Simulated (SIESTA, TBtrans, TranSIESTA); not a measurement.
# Green-function transport: Re chain with one bond drawn out by 0.3 Å, first of a series, part 5 of 5

Aim: the trend of the conductance over a series that starts from Re chain with one bond drawn out by 0.3 Å. The current runs along the third cell vector; the first and last atoms are layers of the leads.

SIESTA 5.4.2, TranSIESTA 5.4.2 and TBtrans 5.4.2; LDA, numerical atomic orbitals (DZP), PseudoDojo norm-conserving files converted to PSML; Green functions with half-infinite leads (the session's first sound run).

So far, transmission at the Fermi level: step 4 (transmission at zero bias, case stretch 0.3 Å) 4.95; step 16 (another cell, case stretch 1.8 Å, bias 0.5 V) 0.625; step 17 (another cell, case stretch 2.5 Å) 0.194; step 19 (another cell, case stretch 2.5 Å, bias 0.5 V) 0.195; step 20 (another cell, case stretch 3.2 Å) 0.0295.

## (21) The series together

The runs compared:

```csv
case,conductance (G₀),thermopower (μV/K)
stretch 0.3 Å,4.944,-0.9266
stretch 0.7 Å,2.590,-1.772
stretch 1.2 Å,1.210,-1.032
stretch 1.8 Å,0.6249,-1.165
stretch 2.5 Å,0.1943,-1.543
stretch 3.2 Å,0.02949,-1.110
```

The runs together. Table of transmission by energy, zero at the Fermi level:

```csv
energy (eV),stretch 0.3 Å,stretch 0.7 Å,stretch 1.2 Å,stretch 1.8 Å,stretch 2.5 Å,stretch 3.2 Å
-2.000,2.77,1.36,0.730,0.267,0.0642,0.00728
-1.800,2.90,1.45,0.796,0.314,0.0786,0.00938
-1.600,3.02,1.54,0.856,0.363,0.0942,0.0118
-1.400,3.12,1.63,0.911,0.411,0.111,0.0146
-1.200,3.21,1.72,0.961,0.455,0.127,0.0175
-1.000,3.93,1.95,1.02,0.496,0.142,0.0204
-0.800,4.19,2.05,1.06,0.530,0.156,0.0230
-0.600,4.39,2.17,1.10,0.559,0.168,0.0253
-0.400,4.59,2.30,1.13,0.583,0.177,0.0271
-0.200,4.79,2.45,1.17,0.605,0.186,0.0285
0.000,4.95,2.59,1.21,0.625,0.194,0.0295
0.200,5.03,2.68,1.24,0.645,0.203,0.0303
0.250,5.04,2.68,1.24,0.649,0.205,0.0305
0.275,5.04,2.68,1.24,0.652,0.206,0.0305
0.400,5.01,2.64,1.25,0.664,0.212,0.0309
0.600,4.83,2.50,1.25,0.685,0.221,0.0315
0.800,4.35,2.35,1.25,0.707,0.232,0.0320
1.000,3.60,2.27,1.26,0.729,0.244,0.0323
1.200,3.48,2.25,1.28,0.751,0.255,0.0322
1.400,3.42,2.22,1.29,0.770,0.264,0.0315
1.600,3.30,2.19,1.31,0.784,0.268,0.0293
1.800,2.98,2.15,1.32,0.776,0.252,0.0228
2.000,2.81,2.16,1.35,0.819,0.275,0.0214
```

## (22) The open system under bias, case stretch 3.2 Å, bias 0.5 V

This step: LDA, numerical atomic orbitals (DZP), PseudoDojo norm-conserving files converted to PSML; open system by non-equilibrium Green functions (TranSIESTA 5.4.2).

At this level the bias starts from its own zero-bias density: 0.5 V.

The input, DEV.fdf:

```
SystemLabel DEV
NumberOfAtoms 12
NumberOfSpecies 1
%block ChemicalSpeciesLabel
  1 75 Re
%endblock ChemicalSpeciesLabel
LatticeConstant 1.0 Ang
%block LatticeVectors
  9.000000 0.000000 0.000000
  0.000000 9.000000 0.000000
  0.000000 0.000000 30.200000
%endblock LatticeVectors
AtomicCoordinatesFormat Ang
%block AtomicCoordinatesAndAtomicSpecies
  4.500000 4.500000 1.125000 1
  4.500000 4.500000 3.375000 1
  4.500000 4.500000 5.625000 1
  4.500000 4.500000 7.875000 1
  4.500000 4.500000 10.125000 1
  4.500000 4.500000 12.375000 1
  4.500000 4.500000 17.825000 1
  4.500000 4.500000 20.075000 1
  4.500000 4.500000 22.325000 1
  4.500000 4.500000 24.575000 1
  4.500000 4.500000 26.825000 1
  4.500000 4.500000 29.075000 1
%endblock AtomicCoordinatesAndAtomicSpecies
XC.Functional LDA
XC.Authors PW92
PAO.BasisSize DZP
PAO.EnergyShift 0.01 Ry
PAO.SplitNorm 0.15
Mesh.Cutoff 300 Ry
ElectronicTemperature 300 K
Spin non-polarized
MaxSCFIterations 120
SCF.MustConverge true
SCF.DM.Tolerance 0.002
SCF.H.Tolerance 0.03 eV
TS.SCF.DM.Tolerance 0.0001
TS.SCF.H.Tolerance 3.675e-04 Ry
SCF.Mixer.Method Pulay
SCF.Mixer.Weight 0.1
SCF.Mixer.History 4
WriteMullikenPop 1
%block kgrid.MonkhorstPack
  1 0 0 0.0
  0 1 0 0.0
  0 0 5 0.0
%endblock kgrid.MonkhorstPack
%block TS.Elecs
  Left
  Right
%endblock TS.Elecs
%block TS.Elec.Left
  HS ELEC.TSHS
  DM-init bulk
  chemical-potential Left
  semi-inf-direction -A3
  electrode-position 1
  bulk true
  Eta 0.0001 eV
  Out-of-core true
  tbt.Out-of-core false
%endblock TS.Elec.Left
%block TS.Elec.Right
  HS ELEC.TSHS
  DM-init bulk
  chemical-potential Right
  semi-inf-direction +A3
  electrode-position end -1
  bulk true
  Eta 0.0001 eV
  Out-of-core true
  tbt.Out-of-core false
%endblock TS.Elec.Right
%block TS.ChemPots
  Left
  Right
%endblock TS.ChemPots
%block TS.ChemPot.Left
  mu V/2
  contour.eq
    begin
      C-Left
      T-Left
    end
%endblock TS.ChemPot.Left
%block TS.Contour.C-Left
  part circle
  from -110.0 eV + V/2 to -10 kT + V/2
  points 40
  method g-legendre
%endblock TS.Contour.C-Left
%block TS.Contour.T-Left
  part tail
  from prev to inf
  points 10
  method g-fermi
%endblock TS.Contour.T-Left
%block TS.ChemPot.Right
  mu -V/2
  contour.eq
    begin
      C-Right
      T-Right
    end
%endblock TS.ChemPot.Right
%block TS.Contour.C-Right
  part circle
  from -110.0 eV - V/2 to -10 kT - V/2
  points 40
  method g-legendre
%endblock TS.Contour.C-Right
%block TS.Contour.T-Right
  part tail
  from prev to inf
  points 10
  method g-fermi
%endblock TS.Contour.T-Right
TS.Elecs.Neglect.Principal true
TS.Contours.Eq.Pole 2.5 eV
%block TS.Contours.nEq
  neq
%endblock TS.Contours.nEq
%block TS.Contour.nEq.neq
  part line
  from -|V|/2 - 5 kT to |V|/2 + 5 kT
  delta 0.02 eV
  method mid-rule
%endblock TS.Contour.nEq.neq
SaveElectrostaticPotential true
DM.UseSaveDM true
SolutionMethod transiesta
TS.Voltage 0.5 eV
TS.SCF.dQ.Converge false
TS.Contours.nEq.Eta 0.005 eV
```

Command:

```
> OMP_NUM_THREADS=1 mpirun -n 4 siesta DEV.fdf > s5.scf0.5.out
```

Output:

```text
[...]
initatomlists: Number of atoms, orbitals, and projectors:     12   228   384
siesta: k-grid: Number of k-points = 3
ts: Voltage                                         =    0.5000 Volts
Attempting to read DM, EDM from TSDE file... Succeeded...
InitMesh: MESH = 96 x 96 x 320 = 2949120
[...]
iscf     Eharris(eV)        E_KS(eV)     FreeEng(eV)     dDmax    Ef(eV) dHmax(eV)
[...]
ts-scf:   24   -34268.568046   -34268.571339   -34268.571339  0.000141 -4.178219  0.004838
ts-q:    58.694    58.669     1.313    58.669     1.308 -0.158E-01
[...]
ts-q:    58.694    58.669     1.313    58.669     1.308 -0.157E-01
ts-scf:   27   -34268.570960   -34268.571429   -34268.571429  0.000027 -4.178219  0.001706
[...]
SCF Convergence by DM+H criterion
max |DM_out - DM_in|         :     0.0000267136
max |H_out - H_in|      (eV) :     0.0017060645
     Q(TS) - Q(dev)          :    -0.0156836747
SCF cycle converged after 27 iterations
Total charge                  [Q]  :    179.98432
Excess charge                [dQ]  : -1.56837E-02
siesta:         Total =  -28269.891121
siesta:         Fermi =      -4.178219
dhscf: Vacuum level (max, mean) =    0.290696   -0.118876 eV
Job completed
```

The job ended after 13 s (4 MPI ranks of Arm Neoverse V2, shared host; peak memory 1 GiB).

The open region is not held to a fixed charge; it ends 0.016 electron under neutrality, which is small.

## (23) Transmission and current under bias, case stretch 3.2 Å, bias 0.5 V

This step: LDA, numerical atomic orbitals (DZP), PseudoDojo norm-conserving files converted to PSML; open system by non-equilibrium Green functions (TBtrans 5.4.2).

The input, TBT.fdf:

```
TS.Voltage 0.5 eV
%block TBT.k
  1 0 0 0.0
  0 1 0 0.0
  0 0 1 0.0
%endblock TBT.k
%block TBT.Contour.line
  from -2.0125 eV to 2.0125 eV
  delta 0.025 eV
  method mid-rule
%endblock TBT.Contour.line
TBT.T.Bulk true
TBT.DOS.Gf true
TBT.T.Eig 3
TBT.Elecs.Eta 0.0001 eV
TBT.DOS.A true
TBT.Current.Orb true
%include DEV.fdf
```

Command:

```
> OMP_NUM_THREADS=1 mpirun -n 4 tbtrans TBT.fdf > s5.tbt0.5.out
```

Output:

```text
[set-up: chosen lines alone; mixer, timer, moment and ruler lines and repeats of a warning are left out throughout]
                           *  WELCOME TO TBtrans  *
reinit: Reading from file TBT.fdf
reinit: System Label: DEV
tbt: Number of transport k-points = 1
tbt: Electronic temperature (reference)             =  300.0000 K
tbt: Voltage                                        =    0.5000 Volts
tbt:           >> Electrodes <<
tbt: >> Left
tbt:   Chemical shift                               =    0.250000 eV
tbt:   Electronic temperature                       =  300.000000 K
[...]
tbt:   Chemical shift                               =   -0.250000 eV
tbt:   Electronic temperature                       =  300.000000 K
tbt:   Electrode self-energy imaginary Eta          =  0.1000E-03 eV
ts:              >> TBtrans contour <<
 Left principal cell is perfect!
 Right principal cell is perfect!
Region (4): [A]-device
  [ 5 -- 8 ]
  [ 1 -- 4 ]
  [ 5 -- 6 ]
  [ 9 -- 12 ]
  [ 7 -- 8 ]
Region (4): [TRI] device region
tbt: [memory] sum of electrode and sparse: 942.562 kB
tbt: Estimated file size of DEV.TBT.nc: 2.090 MB
[...]
Currents (ensure entire Fermi function window):
Left -> Right, V [V] / I [A]: 0.500000     V / 0.568436E-06 A
Left -> Right, V [V] / P [W]: 0.500000     V / -.139925E-06 W
```

Run time: 2.5 s. Hardware: 4 MPI ranks; peak memory 0.22 GiB.

The current is 1.14 μA for both spins, so I/V is 0.0293 G0. TBtrans prints one spin, half of that. By hand: Landauer's sum over the window from -0.25 to 0.25 eV: T at five even points is 0.0280, 0.0288, 0.0294, 0.0300, 0.0304, Simpson's rule gives a mean of 0.0294, and I ≈ 77.48 µS × 0.0294 × 0.5 V = 1.14 μA, with sharp Fermi edges.

## (24) Trend over the series

This step: conductance over a series of junctions (SIESTA post-processed).

The members are gathered to read the trend.

Conductance against stretch:

```csv
stretch (Å),"conductance (G0 = 2e²/h, a cell)"
0.30,4.94
0.70,2.59
1.20,1.21
1.80,0.625
2.50,0.194
3.20,0.0295
```

Thermopower against stretch:

```csv
stretch (Å),thermopower (μV/K)
0.30,-0.927
0.70,-1.77
1.20,-1.03
1.80,-1.17
2.50,-1.54
3.20,-1.11
```

## (25) What came out

```json
{
  "conductance, stretch 0.3 Å": "4.94 G₀",
  "conductance, stretch 3.2 Å": "0.0295 G₀"
}
```

What this shows: The conductance goes from 4.94 to 0.0295 G0 as the stretch goes from 0.3 to 3.2 Å, falling at every step. In the case stretch 0.3 Å the junction passes 82 % of what the lead's channels allow. The geometry stands as built, unrelaxed. No spin polarisation was allowed, although thin structures of Re can carry moments. The gap nears the reach of the confined orbitals, which cut the vacuum tails short, so tunnelling comes out too weak there. The leads are evenly spaced chains of single atoms, an idealisation: real ones can dimerise or buckle, and some carry moments. Spin-orbit coupling is left out. Of the session's 36 records, 14 are not shown: repeated electrode runs and relaxations, cycles of the same form as earlier ones, some side tests of settings, or summaries that rest on unsound runs.

[Logs are printed without paths, hosts, clocks, repeated set-up lines and the standing remarks that a program may print on its own settings, such as how far it seeks lower states.]

[Hosts, paths, dates, database ids (printed as entryN), source tags and the programs' standing remarks are cut or masked in the printed files.]

[The hand estimate by Mott's formula is printed only where it lies within 25 % of the full integral.]
